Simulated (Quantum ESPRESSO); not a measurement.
# 1T-CrTe2, 1 layer: parallel layout and speed, part 2 of 4

Wanted: time, iterations and memory of 1T-CrTe2, 1 layer by layout of ranks, pools and threads.

Quantum ESPRESSO 7.5; plane-wave DFT, PBE, SSSP efficiency pseudopotentials.

So far. Step 2 (Ground state: 4 ranks, 4 pools, 1 thread a rank): Inside the slab this potential holds the local part of the pseudopotentials, which can be repulsive at the nuclei; only its value in the vacuum has a meaning of its own.

### Step 3. Ground state: 4 ranks, 2 pools, 1 thread a rank

c1.in reads:

```
&control
  prefix = 'c1'
  outdir = './out'
  pseudo_dir = './pseudo'
  calculation = 'scf'
  tprnfor = .true.
/
&system
  ibrav = 0
  nat = 3
  ntyp = 2
  ecutwfc = 45
  ecutrho = 360
  occupations = 'smearing'
  smearing = 'fd'
  degauss = 0.004
  assume_isolated = 'esm'
  esm_bc = 'bc1'
  nspin = 2
  starting_magnetization(2) = 0.5
/
&electrons
  conv_thr = 1e-07
  mixing_beta = 0.4
  electron_maxstep = 120
  mixing_mode = 'local-TF'
/
ATOMIC_SPECIES
  Te  127.6000  Te_pbe_v1.uspp.F.UPF
  Cr  51.9961  cr_pbe_v1.5.uspp.F.UPF
CELL_PARAMETERS angstrom
  3.69000000000000 0.00000000000000 0.00000000000000
  -1.84500000000000 3.19563373996458 0.00000000000000
  0.00000000000000 0.00000000000000 20.15537699807804
ATOMIC_POSITIONS crystal
  Te  0.666666666667 0.333333333333 -0.078276308064
  Cr  0.000000000000 0.000000000000 0.000000000000
  Te  0.333333333333 0.666666666667 0.078276308064
K_POINTS automatic
  6 6 1 0 0 0
```

On the command line:

```console
> OMP_NUM_THREADS=1 mpirun -n 4 pw.x -nk 2 -in c1.in > c1.out
```

Log:

```text
[banner, memory and clock lines left out]
Program PWSCF v.7.5 starts
[...]
Message from routine setup:
[...]
number of electrons       =        26.00
     number of Kohn-Sham states=           17
     kinetic-energy cutoff     =      45.0000  Ry
     charge density cutoff     =     360.0000  Ry
[...]
number of k points=     7  Fermi-Dirac smearing, width (Ry)=  0.0040
[...]
Dense  grid:   184827 G-vectors     FFT dimensions: (  45,  45, 240)
[...]
negative rho (up, down):  1.214E-03 5.658E-04
     Starting wfcs are   18 randomized atomic wfcs
[...]
negative rho (up, down):  3.991E-04 9.410E-04
[...]
estimated scf accuracy    <       0.35922701 Ry
     total magnetization       =     2.73 Bohr mag/cell
     absolute magnetization    =     4.33 Bohr mag/cell
[...]
negative rho (up, down):  1.461E-04 1.961E-03
[...]
estimated scf accuracy    <       0.29616929 Ry
     total magnetization       =     2.63 Bohr mag/cell
     absolute magnetization    =     4.00 Bohr mag/cell
[...]
negative rho (up, down):  1.020E-06 3.163E-03
[...]
estimated scf accuracy    <       0.17695420 Ry
     total magnetization       =     2.57 Bohr mag/cell
     absolute magnetization    =     3.98 Bohr mag/cell
[...]
negative rho (up, down):  1.548E-07 3.860E-03
[...]
estimated scf accuracy    <       0.07111027 Ry
     total magnetization       =     2.46 Bohr mag/cell
     absolute magnetization    =     3.79 Bohr mag/cell
[...]
negative rho (up, down):  3.407E-08 3.739E-03
[...]
estimated scf accuracy    <       0.01443835 Ry
     total magnetization       =     2.43 Bohr mag/cell
     absolute magnetization    =     3.52 Bohr mag/cell
[...]
negative rho (up, down):  1.016E-08 3.770E-03
[...]
estimated scf accuracy    <       0.00890068 Ry
     total magnetization       =     2.43 Bohr mag/cell
     absolute magnetization    =     3.44 Bohr mag/cell
[...]
negative rho (up, down):  2.942E-08 3.221E-03
[...]
estimated scf accuracy    <       0.00819419 Ry
     total magnetization       =     2.43 Bohr mag/cell
     absolute magnetization    =     3.44 Bohr mag/cell
[...]
negative rho (up, down):  0.000E+00 3.170E-03
[...]
estimated scf accuracy    <       0.00897338 Ry
     total magnetization       =     2.41 Bohr mag/cell
     absolute magnetization    =     3.23 Bohr mag/cell
[...]
negative rho (up, down):  0.000E+00 3.173E-03
[...]
estimated scf accuracy    <       0.00719923 Ry
     total magnetization       =     2.43 Bohr mag/cell
     absolute magnetization    =     3.28 Bohr mag/cell
[...]
negative rho (up, down):  5.312E-07 3.767E-03
[...]
estimated scf accuracy    <       0.00205789 Ry
     total magnetization       =     2.44 Bohr mag/cell
     absolute magnetization    =     3.30 Bohr mag/cell
[...]
negative rho (up, down):  2.633E-04 3.991E-03
[...]
estimated scf accuracy    <       0.00876847 Ry
     total magnetization       =     2.44 Bohr mag/cell
     absolute magnetization    =     3.45 Bohr mag/cell
[...]
negative rho (up, down):  6.649E-04 4.111E-03
[...]
estimated scf accuracy    <       0.00737242 Ry
     total magnetization       =     2.44 Bohr mag/cell
     absolute magnetization    =     3.45 Bohr mag/cell
[...]
negative rho (up, down):  1.797E-04 3.508E-03
[...]
estimated scf accuracy    <       0.00042091 Ry
     total magnetization       =     2.44 Bohr mag/cell
     absolute magnetization    =     3.35 Bohr mag/cell
[...]
negative rho (up, down):  4.224E-04 3.868E-03
[...]
estimated scf accuracy    <       0.00248911 Ry
     total magnetization       =     2.44 Bohr mag/cell
     absolute magnetization    =     3.31 Bohr mag/cell
[...]
negative rho (up, down):  4.359E-04 3.863E-03
[...]
estimated scf accuracy    <       0.00009636 Ry
     total magnetization       =     2.44 Bohr mag/cell
     absolute magnetization    =     3.32 Bohr mag/cell
[...]
negative rho (up, down):  3.147E-04 3.676E-03
[...]
estimated scf accuracy    <       0.00002272 Ry
     total magnetization       =     2.44 Bohr mag/cell
     absolute magnetization    =     3.33 Bohr mag/cell
[...]
negative rho (up, down):  3.101E-04 3.662E-03
[...]
estimated scf accuracy    <       0.00000415 Ry
     total magnetization       =     2.44 Bohr mag/cell
     absolute magnetization    =     3.32 Bohr mag/cell
[...]
negative rho (up, down):  3.094E-04 3.660E-03
[...]
estimated scf accuracy    <       0.00000041 Ry
     total magnetization       =     2.44 Bohr mag/cell
     absolute magnetization    =     3.32 Bohr mag/cell
[...]
negative rho (up, down):  3.055E-04 3.657E-03
[...]
estimated scf accuracy    <       0.00000024 Ry
     total magnetization       =     2.44 Bohr mag/cell
     absolute magnetization    =     3.32 Bohr mag/cell
[...]
negative rho (up, down):  3.066E-04 3.658E-03
[...]
estimated scf accuracy    <       0.00000020 Ry
     total magnetization       =     2.44 Bohr mag/cell
     absolute magnetization    =     3.32 Bohr mag/cell
[...]
negative rho (up, down):  3.030E-04 3.655E-03
[...]
the Fermi energy is    -5.1386 ev
!    total energy              =    -228.52162273 Ry
     estimated scf accuracy    <       0.00000007 Ry
     smearing contrib. (-TS)   =      -0.00099352 Ry
     internal energy E=F+TS    =    -228.52062922 Ry
[...]
one-electron contribution =     415.56105463 Ry
     hartree contribution      =    -211.15705059 Ry
     xc contribution           =     -51.50472462 Ry
     ewald contribution        =    -381.41990863 Ry
     total magnetization       =     2.44 Bohr mag/cell
     absolute magnetization    =     3.32 Bohr mag/cell
     convergence has been achieved in  21 iterations
     negative rho (up, down):  3.030E-04 3.655E-03
[...]
Total force =     0.045537     Total SCF correction =     0.000608
[...]
```

Elapsed: 51 s, on 4 MPI ranks of Arm Neoverse V1, shared host; peak memory 0.96 GiB; 3.4 min of CPU time.

This step gave:

| Item | Value |
| --- | --- |
| site moments | -0.1303, 2.636, -0.1303 μB |

The program's own clock; routines nest. Time by routine:

| routine | wall time (s) | calls |
| --- | --- | --- |
| PWSCF | 50.46 | 1 |
| electrons | 48.46 | 1 |
| c_bands | 21.62 | 21 |
| cegterg | 19.9 | 147 |
| h_psi | 15.95 | 832 |
| fftw | 14.84 | 19205 |
| vloc_psi | 14.18 | 832 |
| sum_band | 11.67 | 21 |
| newd | 5.72 | 22 |
| mix_rho | 4.85 | 21 |
| v_of_rho | 4.79 | 22 |
| ffts | 2.7 | 2476 |
| fft | 2.12 | 563 |
| init_run | 1.16 | 1 |

Counted from each run's own zero (the Fermi level), the vacuum level differs from the first run's by -0 meV.

### Step 4. Self-consistent run: 4 ranks, 1 pool, 1 thread a rank

c2.in is the input of step 3 with these lines changed:

```diff
@@ -1,3 +1,3 @@
 &control
-  prefix = 'c1'
+  prefix = 'c2'
   outdir = './out'
```

On the command line:

```console
> OMP_NUM_THREADS=1 mpirun -n 4 pw.x -nk 1 -in c2.in > c2.out
```

Log:

```text
[banner, memory and clock lines left out]
Program PWSCF v.7.5 starts
[...]
Message from routine setup:
[...]
number of electrons       =        26.00
     number of Kohn-Sham states=           17
     kinetic-energy cutoff     =      45.0000  Ry
     charge density cutoff     =     360.0000  Ry
[...]
number of k points=     7  Fermi-Dirac smearing, width (Ry)=  0.0040
[...]
Dense  grid:   184827 G-vectors     FFT dimensions: (  45,  45, 240)
[...]
negative rho (up, down):  1.214E-03 5.658E-04
     Starting wfcs are   18 randomized atomic wfcs
[...]
negative rho (up, down):  4.069E-04 9.471E-04
[...]
estimated scf accuracy    <       0.35764675 Ry
     total magnetization       =     2.72 Bohr mag/cell
     absolute magnetization    =     4.34 Bohr mag/cell
[...]
negative rho (up, down):  1.544E-04 1.927E-03
[...]
estimated scf accuracy    <       0.30006083 Ry
     total magnetization       =     2.62 Bohr mag/cell
     absolute magnetization    =     4.00 Bohr mag/cell
[...]
negative rho (up, down):  4.204E-07 3.094E-03
[...]
estimated scf accuracy    <       0.18052379 Ry
     total magnetization       =     2.58 Bohr mag/cell
     absolute magnetization    =     3.98 Bohr mag/cell
[...]
negative rho (up, down):  2.657E-08 3.880E-03
[...]
estimated scf accuracy    <       0.07550442 Ry
     total magnetization       =     2.46 Bohr mag/cell
     absolute magnetization    =     3.81 Bohr mag/cell
[...]
negative rho (up, down):  0.000E+00 3.730E-03
[...]
estimated scf accuracy    <       0.01526899 Ry
     total magnetization       =     2.43 Bohr mag/cell
     absolute magnetization    =     3.52 Bohr mag/cell
[...]
negative rho (up, down):  0.000E+00 3.750E-03
[...]
estimated scf accuracy    <       0.00834827 Ry
     total magnetization       =     2.43 Bohr mag/cell
     absolute magnetization    =     3.44 Bohr mag/cell
[...]
negative rho (up, down):  1.117E-08 3.471E-03
[...]
estimated scf accuracy    <       0.00779916 Ry
     total magnetization       =     2.43 Bohr mag/cell
     absolute magnetization    =     3.44 Bohr mag/cell
[...]
negative rho (up, down):  0.000E+00 3.284E-03
[...]
estimated scf accuracy    <       0.00878730 Ry
     total magnetization       =     2.41 Bohr mag/cell
     absolute magnetization    =     3.28 Bohr mag/cell
[...]
negative rho (up, down):  0.000E+00 3.235E-03
[...]
estimated scf accuracy    <       0.00777887 Ry
     total magnetization       =     2.44 Bohr mag/cell
     absolute magnetization    =     3.29 Bohr mag/cell
[...]
negative rho (up, down):  1.932E-08 3.430E-03
[...]
estimated scf accuracy    <       0.00475604 Ry
     total magnetization       =     2.44 Bohr mag/cell
     absolute magnetization    =     3.29 Bohr mag/cell
[...]
negative rho (up, down):  1.028E-06 3.842E-03
[...]
estimated scf accuracy    <       0.00542110 Ry
     total magnetization       =     2.44 Bohr mag/cell
     absolute magnetization    =     3.38 Bohr mag/cell
[...]
negative rho (up, down):  6.455E-04 4.114E-03
[...]
estimated scf accuracy    <       0.00472880 Ry
     total magnetization       =     2.44 Bohr mag/cell
     absolute magnetization    =     3.42 Bohr mag/cell
[...]
negative rho (up, down):  5.264E-04 3.922E-03
[...]
estimated scf accuracy    <       0.00162230 Ry
     total magnetization       =     2.44 Bohr mag/cell
     absolute magnetization    =     3.36 Bohr mag/cell
[...]
negative rho (up, down):  1.809E-04 3.570E-03
[...]
estimated scf accuracy    <       0.00024903 Ry
     total magnetization       =     2.44 Bohr mag/cell
     absolute magnetization    =     3.32 Bohr mag/cell
[...]
negative rho (up, down):  3.546E-04 3.756E-03
[...]
estimated scf accuracy    <       0.00015426 Ry
     total magnetization       =     2.44 Bohr mag/cell
     absolute magnetization    =     3.33 Bohr mag/cell
[...]
negative rho (up, down):  4.089E-04 3.820E-03
[...]
estimated scf accuracy    <       0.00001548 Ry
     total magnetization       =     2.44 Bohr mag/cell
     absolute magnetization    =     3.32 Bohr mag/cell
[...]
negative rho (up, down):  3.271E-04 3.726E-03
[...]
estimated scf accuracy    <       0.00004154 Ry
     total magnetization       =     2.44 Bohr mag/cell
     absolute magnetization    =     3.32 Bohr mag/cell
[...]
negative rho (up, down):  2.588E-04 3.633E-03
[...]
estimated scf accuracy    <       0.00002399 Ry
     total magnetization       =     2.44 Bohr mag/cell
     absolute magnetization    =     3.32 Bohr mag/cell
[...]
negative rho (up, down):  3.292E-04 3.690E-03
[...]
estimated scf accuracy    <       0.00011216 Ry
     total magnetization       =     2.44 Bohr mag/cell
     absolute magnetization    =     3.33 Bohr mag/cell
[...]
negative rho (up, down):  3.267E-04 3.678E-03
[...]
estimated scf accuracy    <       0.00000181 Ry
     total magnetization       =     2.44 Bohr mag/cell
     absolute magnetization    =     3.32 Bohr mag/cell
[...]
negative rho (up, down):  3.004E-04 3.652E-03
[...]
estimated scf accuracy    <       0.00001176 Ry
     total magnetization       =     2.44 Bohr mag/cell
     absolute magnetization    =     3.32 Bohr mag/cell
[...]
negative rho (up, down):  3.030E-04 3.655E-03
[...]
the Fermi energy is    -5.1370 ev
!    total energy              =    -228.52162257 Ry
     estimated scf accuracy    <       0.00000003 Ry
     smearing contrib. (-TS)   =      -0.00099310 Ry
     internal energy E=F+TS    =    -228.52062948 Ry
[...]
one-electron contribution =     415.55999202 Ry
     hartree contribution      =    -211.15597569 Ry
     xc contribution           =     -51.50473717 Ry
     ewald contribution        =    -381.41990863 Ry
     total magnetization       =     2.44 Bohr mag/cell
     absolute magnetization    =     3.32 Bohr mag/cell
     convergence has been achieved in  22 iterations
     negative rho (up, down):  3.030E-04 3.655E-03
[...]
Total force =     0.045250     Total SCF correction =     0.000322
[...]
```

It took 46 s on 4 MPI ranks; peak memory 0.86 GiB.

This step gave:

- Fermi energy: -5.137 eV
- vacuum line at the lower end of the cell, over the Fermi level: 5.137 eV
- vacuum line at the upper end of the cell, over the Fermi level: 5.137 eV

The program's own clock; routines nest. Time by routine:

| routine | wall time (s) | calls |
| --- | --- | --- |
| PWSCF | 45.36 | 1 |
| electrons | 43.74 | 1 |
| c_bands | 20.76 | 22 |
| cegterg | 20.17 | 308 |
| h_psi | 16 | 1735 |
| fftw | 14.97 | 38154 |
| vloc_psi | 14.18 | 1735 |
| sum_band | 12.04 | 22 |
| newd | 5.92 | 23 |
| mix_rho | 2.65 | 22 |
| v_of_rho | 2.58 | 23 |
| ffts | 1.45 | 2567 |
| calbec | 1.23 | 2099 |
| fft | 1.1 | 588 |

Counted from each run's own zero (the Fermi level), the vacuum level differs from the first run's by -2 meV.

### Step 5. Self-consistent run: 2 ranks, 2 pools, 2 threads a rank

c3.in is the input of step 4 with these lines changed:

```diff
@@ -1,3 +1,3 @@
 &control
-  prefix = 'c2'
+  prefix = 'c3'
   outdir = './out'
```

On the command line:

```console
> OMP_NUM_THREADS=2 mpirun -n 2 pw.x -nk 2 -in c3.in > c3.out
```

Log:

```text
[banner, memory and clock lines left out]
Program PWSCF v.7.5 starts
[...]
Message from routine setup:
[...]
number of electrons       =        26.00
     number of Kohn-Sham states=           17
     kinetic-energy cutoff     =      45.0000  Ry
     charge density cutoff     =     360.0000  Ry
[...]
number of k points=     7  Fermi-Dirac smearing, width (Ry)=  0.0040
[...]
Dense  grid:   184827 G-vectors     FFT dimensions: (  45,  45, 240)
[...]
negative rho (up, down):  1.214E-03 5.658E-04
     Starting wfcs are   18 randomized atomic wfcs
[...]
negative rho (up, down):  3.997E-04 9.485E-04
[...]
estimated scf accuracy    <       0.35838322 Ry
     total magnetization       =     2.72 Bohr mag/cell
     absolute magnetization    =     4.33 Bohr mag/cell
[...]
negative rho (up, down):  1.467E-04 1.920E-03
[...]
estimated scf accuracy    <       0.29974899 Ry
     total magnetization       =     2.63 Bohr mag/cell
     absolute magnetization    =     4.02 Bohr mag/cell
[...]
negative rho (up, down):  2.785E-07 3.144E-03
[...]
estimated scf accuracy    <       0.18220946 Ry
     total magnetization       =     2.57 Bohr mag/cell
     absolute magnetization    =     3.99 Bohr mag/cell
[...]
negative rho (up, down):  3.237E-08 3.848E-03
[...]
estimated scf accuracy    <       0.07177416 Ry
     total magnetization       =     2.45 Bohr mag/cell
     absolute magnetization    =     3.81 Bohr mag/cell
[...]
negative rho (up, down):  9.071E-09 3.715E-03
[...]
estimated scf accuracy    <       0.01448078 Ry
     total magnetization       =     2.43 Bohr mag/cell
     absolute magnetization    =     3.53 Bohr mag/cell
[...]
negative rho (up, down):  7.195E-09 3.741E-03
[...]
estimated scf accuracy    <       0.00783332 Ry
     total magnetization       =     2.43 Bohr mag/cell
     absolute magnetization    =     3.45 Bohr mag/cell
[...]
negative rho (up, down):  1.358E-07 3.346E-03
[...]
estimated scf accuracy    <       0.00732037 Ry
     total magnetization       =     2.43 Bohr mag/cell
     absolute magnetization    =     3.45 Bohr mag/cell
[...]
negative rho (up, down):  2.107E-08 3.232E-03
[...]
estimated scf accuracy    <       0.01179656 Ry
     total magnetization       =     2.40 Bohr mag/cell
     absolute magnetization    =     3.24 Bohr mag/cell
[...]
negative rho (up, down):  0.000E+00 3.207E-03
[...]
estimated scf accuracy    <       0.00898006 Ry
     total magnetization       =     2.43 Bohr mag/cell
     absolute magnetization    =     3.27 Bohr mag/cell
[...]
negative rho (up, down):  2.717E-08 3.433E-03
[...]
estimated scf accuracy    <       0.00684271 Ry
     total magnetization       =     2.43 Bohr mag/cell
     absolute magnetization    =     3.27 Bohr mag/cell
[...]
negative rho (up, down):  8.312E-06 3.900E-03
[...]
estimated scf accuracy    <       0.00147492 Ry
     total magnetization       =     2.44 Bohr mag/cell
     absolute magnetization    =     3.36 Bohr mag/cell
[...]
negative rho (up, down):  6.954E-04 4.209E-03
[...]
estimated scf accuracy    <       0.01058791 Ry
     total magnetization       =     2.44 Bohr mag/cell
     absolute magnetization    =     3.43 Bohr mag/cell
[...]
negative rho (up, down):  3.809E-04 3.655E-03
[...]
estimated scf accuracy    <       0.00214453 Ry
     total magnetization       =     2.44 Bohr mag/cell
     absolute magnetization    =     3.40 Bohr mag/cell
[...]
negative rho (up, down):  3.864E-04 3.887E-03
[...]
estimated scf accuracy    <       0.00549493 Ry
     total magnetization       =     2.44 Bohr mag/cell
     absolute magnetization    =     3.29 Bohr mag/cell
[...]
negative rho (up, down):  5.420E-04 4.022E-03
[...]
estimated scf accuracy    <       0.00034130 Ry
     total magnetization       =     2.44 Bohr mag/cell
     absolute magnetization    =     3.33 Bohr mag/cell
[...]
negative rho (up, down):  3.522E-04 3.767E-03
[...]
estimated scf accuracy    <       0.00007104 Ry
     total magnetization       =     2.44 Bohr mag/cell
     absolute magnetization    =     3.32 Bohr mag/cell
[...]
negative rho (up, down):  3.136E-04 3.678E-03
[...]
estimated scf accuracy    <       0.00010826 Ry
     total magnetization       =     2.44 Bohr mag/cell
     absolute magnetization    =     3.32 Bohr mag/cell
[...]
negative rho (up, down):  2.875E-04 3.634E-03
[...]
estimated scf accuracy    <       0.00001590 Ry
     total magnetization       =     2.44 Bohr mag/cell
     absolute magnetization    =     3.33 Bohr mag/cell
[...]
negative rho (up, down):  3.066E-04 3.656E-03
[...]
estimated scf accuracy    <       0.00000106 Ry
     total magnetization       =     2.44 Bohr mag/cell
     absolute magnetization    =     3.32 Bohr mag/cell
[...]
negative rho (up, down):  3.063E-04 3.657E-03
[...]
estimated scf accuracy    <       0.00000014 Ry
     total magnetization       =     2.44 Bohr mag/cell
     absolute magnetization    =     3.32 Bohr mag/cell
[...]
negative rho (up, down):  3.048E-04 3.656E-03
[...]
estimated scf accuracy    <       0.00000024 Ry
     total magnetization       =     2.44 Bohr mag/cell
     absolute magnetization    =     3.32 Bohr mag/cell
[...]
negative rho (up, down):  3.029E-04 3.655E-03
[...]
the Fermi energy is    -5.1372 ev
!    total energy              =    -228.52162277 Ry
     estimated scf accuracy    <       0.00000008 Ry
     smearing contrib. (-TS)   =      -0.00099292 Ry
     internal energy E=F+TS    =    -228.52062984 Ry
[...]
one-electron contribution =     415.57041345 Ry
     hartree contribution      =    -211.16632714 Ry
     xc contribution           =     -51.50480752 Ry
     ewald contribution        =    -381.41990863 Ry
     total magnetization       =     2.44 Bohr mag/cell
     absolute magnetization    =     3.32 Bohr mag/cell
     convergence has been achieved in  22 iterations
     negative rho (up, down):  3.029E-04 3.655E-03
[...]
Total force =     0.045641     Total SCF correction =     0.000618
[...]
```

Run time: 2.6 min. Hardware: 2 MPI ranks; peak memory 0.88 GiB; 6.7 min of CPU time.

The program's own clock; routines nest. Time by routine:

| routine | wall time (s) | calls |
| --- | --- | --- |
| PWSCF | 155.5 | 1 |
| electrons | 151.3 | 1 |
| fftw | 94.99 | 20696 |
| c_bands | 93.8 | 22 |
| cegterg | 87.98 | 154 |
| h_psi | 84.12 | 917 |
| vloc_psi | 82.04 | 917 |
| sum_band | 33.61 | 22 |
| newd | 11.11 | 23 |
| v_of_rho | 7.03 | 23 |
| mix_rho | 6.11 | 22 |
| ffts | 3.1 | 2569 |
| fft | 2.85 | 588 |
| init_run | 2.79 | 1 |

Counted from each run's own zero (the Fermi level), the vacuum level differs from the first run's by -2 meV.

(Continued in part 3 of 4.)

[Logs are printed without paths, hosts, clocks, repeated set-up lines and the standing remarks that a program may print on its own settings, such as how far it seeks lower states.]

[Hosts, paths, dates, database ids (printed as entryN), source tags and the programs' standing remarks are cut or masked in the printed files.]

[Maps of the electrostatic potential energy from the unnamed code leave out the sawtooth potential of an applied field or a dipole correction, so their vacuum need not be flat; planar profiles and work functions include it.]
